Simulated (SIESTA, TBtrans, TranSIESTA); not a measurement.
# Transport through Ge chain with one bond drawn out by 2.0 Å, part 3 of 3

How does Ge chain with one bond drawn out by 2.0 Å carry current as the voltage rises? The current runs along the third cell vector; the first and last atoms are layers of the leads.

SIESTA 5.4.2, TranSIESTA 5.4.2 and TBtrans 5.4.2; PBE, numerical atomic orbitals (SZP), PseudoDojo norm-conserving files converted to PSML; Green functions with half-infinite leads (the session's first sound run).

So far, transmission at the Fermi level: step 4 (T(E) at 0 V, case first run) 0.121; step 8 (bias 0.4 V) 0.120; step 10 (bias 0.6 V) 0.119; step 11 (bias 0.8 V) 0.116; step 13 (bias 1 V) 0.114.

## 16. Self-consistent junction, 0 V: eta = 0.01

This step: PBE, numerical atomic orbitals (SZP), PseudoDojo norm-conserving files converted to PSML; open system by non-equilibrium Green functions (TranSIESTA 5.4.2).

Changed here: eta 0.01 eV. The broadening keeps the self-energies finite; too much of it smears T(E).

Input file DEV.fdf:

```
SystemLabel DEV
NumberOfAtoms 12
NumberOfSpecies 1
%block ChemicalSpeciesLabel
  1 32 Ge
%endblock ChemicalSpeciesLabel
LatticeConstant 1.0 Ang
%block LatticeVectors
  9.000000 0.000000 0.000000
  0.000000 9.000000 0.000000
  0.000000 0.000000 30.200000
%endblock LatticeVectors
AtomicCoordinatesFormat Ang
%block AtomicCoordinatesAndAtomicSpecies
  4.500000 4.500000 1.175000 1
  4.500000 4.500000 3.525000 1
  4.500000 4.500000 5.875000 1
  4.500000 4.500000 8.225000 1
  4.500000 4.500000 10.575000 1
  4.500000 4.500000 12.925000 1
  4.500000 4.500000 17.275000 1
  4.500000 4.500000 19.625000 1
  4.500000 4.500000 21.975000 1
  4.500000 4.500000 24.325000 1
  4.500000 4.500000 26.675000 1
  4.500000 4.500000 29.025000 1
%endblock AtomicCoordinatesAndAtomicSpecies
XC.Functional GGA
XC.Authors PBE
PAO.BasisSize SZP
PAO.EnergyShift 0.01 Ry
PAO.SplitNorm 0.15
Mesh.Cutoff 250 Ry
ElectronicTemperature 300 K
Spin non-polarized
MaxSCFIterations 200
SCF.MustConverge true
SCF.DM.Tolerance 0.002
SCF.H.Tolerance 0.03 eV
TS.SCF.DM.Tolerance 0.0001
TS.SCF.H.Tolerance 2.205e-04 Ry
SCF.Mixer.Method Pulay
SCF.Mixer.Weight 0.1
SCF.Mixer.History 10
WriteMullikenPop 1
%block kgrid.MonkhorstPack
  1 0 0 0.0
  0 1 0 0.0
  0 0 5 0.0
%endblock kgrid.MonkhorstPack
%block TS.Elecs
  Left
  Right
%endblock TS.Elecs
%block TS.Elec.Left
  HS ELEC.TSHS
  DM-init bulk
  chemical-potential Left
  semi-inf-direction -A3
  electrode-position 1
  bulk true
  Eta 0.01 eV
  Out-of-core true
  tbt.Out-of-core false
%endblock TS.Elec.Left
%block TS.Elec.Right
  HS ELEC.TSHS
  DM-init bulk
  chemical-potential Right
  semi-inf-direction +A3
  electrode-position end -1
  bulk true
  Eta 0.01 eV
  Out-of-core true
  tbt.Out-of-core false
%endblock TS.Elec.Right
%block TS.ChemPots
  Left
  Right
%endblock TS.ChemPots
%block TS.ChemPot.Left
  mu V/2
  contour.eq
    begin
      C-Left
      T-Left
    end
%endblock TS.ChemPot.Left
%block TS.Contour.C-Left
  part circle
  from -50.0 eV + V/2 to -10 kT + V/2
  points 25
  method g-legendre
%endblock TS.Contour.C-Left
%block TS.Contour.T-Left
  part tail
  from prev to inf
  points 10
  method g-fermi
%endblock TS.Contour.T-Left
%block TS.ChemPot.Right
  mu -V/2
  contour.eq
    begin
      C-Right
      T-Right
    end
%endblock TS.ChemPot.Right
%block TS.Contour.C-Right
  part circle
  from -50.0 eV - V/2 to -10 kT - V/2
  points 25
  method g-legendre
%endblock TS.Contour.C-Right
%block TS.Contour.T-Right
  part tail
  from prev to inf
  points 10
  method g-fermi
%endblock TS.Contour.T-Right
TS.Elecs.Neglect.Principal true
TS.Contours.Eq.Pole 2.5 eV
%block TS.Contours.nEq
  neq
%endblock TS.Contours.nEq
%block TS.Contour.nEq.neq
  part line
  from -|V|/2 - 5 kT to |V|/2 + 5 kT
  delta 0.02 eV
  method mid-rule
%endblock TS.Contour.nEq.neq
SaveElectrostaticPotential true
DM.UseSaveDM true
SolutionMethod transiesta
TS.Voltage 0 eV
TS.SCF.dQ.Converge false
TS.Contours.nEq.Eta 0.005 eV
```

On the command line:

```sh
$ OMP_NUM_THREADS=1 mpirun -n 2 siesta DEV.fdf > main.v0.scf0.out
```

Elapsed: 49 s, on 2 MPI ranks of Arm Neoverse V1, shared host; peak memory 0.65 GiB.

This step gave:

```
excess charge of the open region : -0.0242 e
```

The open region is not held to a fixed charge; it ends 0.024 electron under neutrality, which is small.

## 17. Transmission at zero bias: eta = 0.01

This step: PBE, numerical atomic orbitals (SZP), PseudoDojo norm-conserving files converted to PSML; open system by non-equilibrium Green functions (TBtrans 5.4.2).

Input file TBT.fdf:

```
TS.Voltage 0 eV
%block TBT.k
  1 0 0 0.0
  0 1 0 0.0
  0 0 1 0.0
%endblock TBT.k
%block TBT.Contour.line
  from -2.0125 eV to 2.0125 eV
  delta 0.025 eV
  method mid-rule
%endblock TBT.Contour.line
TBT.T.Bulk true
TBT.DOS.Gf true
TBT.T.Eig 3
TBT.Elecs.Eta 0.01 eV
TBT.DOS.A true
TBT.Current.Orb true
%include DEV.fdf
```

On the command line:

```sh
$ OMP_NUM_THREADS=1 mpirun -n 2 tbtrans TBT.fdf > main.v0.tbt0.out
```

It took 2.3 s on 2 MPI ranks; peak memory 0.2 GiB.

Numbers from this step:

```yaml
transmission_at_the_fermi_level: 0.1206
open_channels_of_the_lead: 2.903
conductance: 0.1206 G₀
thermopower: -1.842 μV/K
```

One spin. Transmission against energy, zero at the Fermi level:

energy (eV), transmission and a bar from the least value:
```
   -2.000      0.038 
   -1.900      0.040 
   -1.800      0.042 #
   -1.700      0.044 #
   -1.600      0.046 #
   -1.500      0.048 ##
   -1.400      0.050 ##
   -1.300      0.052 ###
   -1.200      0.054 ###
   -1.100      0.057 ###
   -1.000      0.061 ####
   -0.900      0.066 #####
   -0.800      0.072 ######
   -0.700      0.079 #######
   -0.600      0.087 #########
   -0.500      0.094 ##########
   -0.400      0.102 ############
   -0.300      0.108 #############
   -0.200      0.113 ##############
   -0.100      0.117 ##############
    0.000      0.121 ###############
    0.100      0.123 ################
    0.200      0.126 ################
    0.300      0.129 ################
    0.400      0.131 #################
    0.500      0.134 #################
    0.600      0.137 ##################
    0.700      0.140 ###################
    0.800      0.144 ###################
    0.900      0.147 ####################
    1.000      0.151 #####################
    1.100      0.156 #####################
    1.200      0.160 ######################
    1.300      0.165 #######################
    1.400      0.169 ########################
    1.500      0.174 #########################
    1.600      0.180 ##########################
    1.700      0.185 ###########################
    1.800      0.191 ############################
    1.900      0.197 #############################
    2.000      0.203 ##############################
```

The conductance is 0.121 G0, within 0.5 % of that of the case first run. The largest eigenchannels at the Fermi level pass 0.087, 0.017 and 0.017. The thermopower is negative, since T(E) rises through the Fermi level.

## 18. The I-V curve

This step: PBE, numerical atomic orbitals (SZP), PseudoDojo norm-conserving files converted to PSML; open system by non-equilibrium Green functions (SIESTA post-processed).

The run finished with changed settings (eta = 0.01); it serves as a test.

## 19. Outcome

```json
{"conductance, first run": "0.121 G₀", "conductance, eta 0.01 eV, no harm here": "0.121 G₀", "current at 1 V, first run": "8.68 μA"}
```

In words: The junction conducts 0.121 G0 at zero bias and carries 8.68 μA at 1 V. In the case first run the junction passes 4.0 % of what the lead's channels allow. At 1 V the self-consistent current is 0.94 times what the zero-bias transmission gives. The geometry stands as built, unrelaxed; at zero bias the first case bears forces up to 0.86 eV/Å on atoms away from the electrode layers. The leads are evenly spaced chains of single atoms, an idealisation: real ones can dimerise or buckle, and some carry moments. Of the session's 22 records, 6 are not shown: repeated electrode runs and relaxations, cycles of the same form as earlier ones, some side tests of settings, or summaries that rest on unsound runs.

[Logs are printed without paths, hosts, clocks, repeated set-up lines and the standing remarks that a program may print on its own settings, such as how far it seeks lower states.]

[Hosts, paths, dates, database ids (printed as entryN), source tags and the programs' standing remarks are cut or masked in the printed files.]
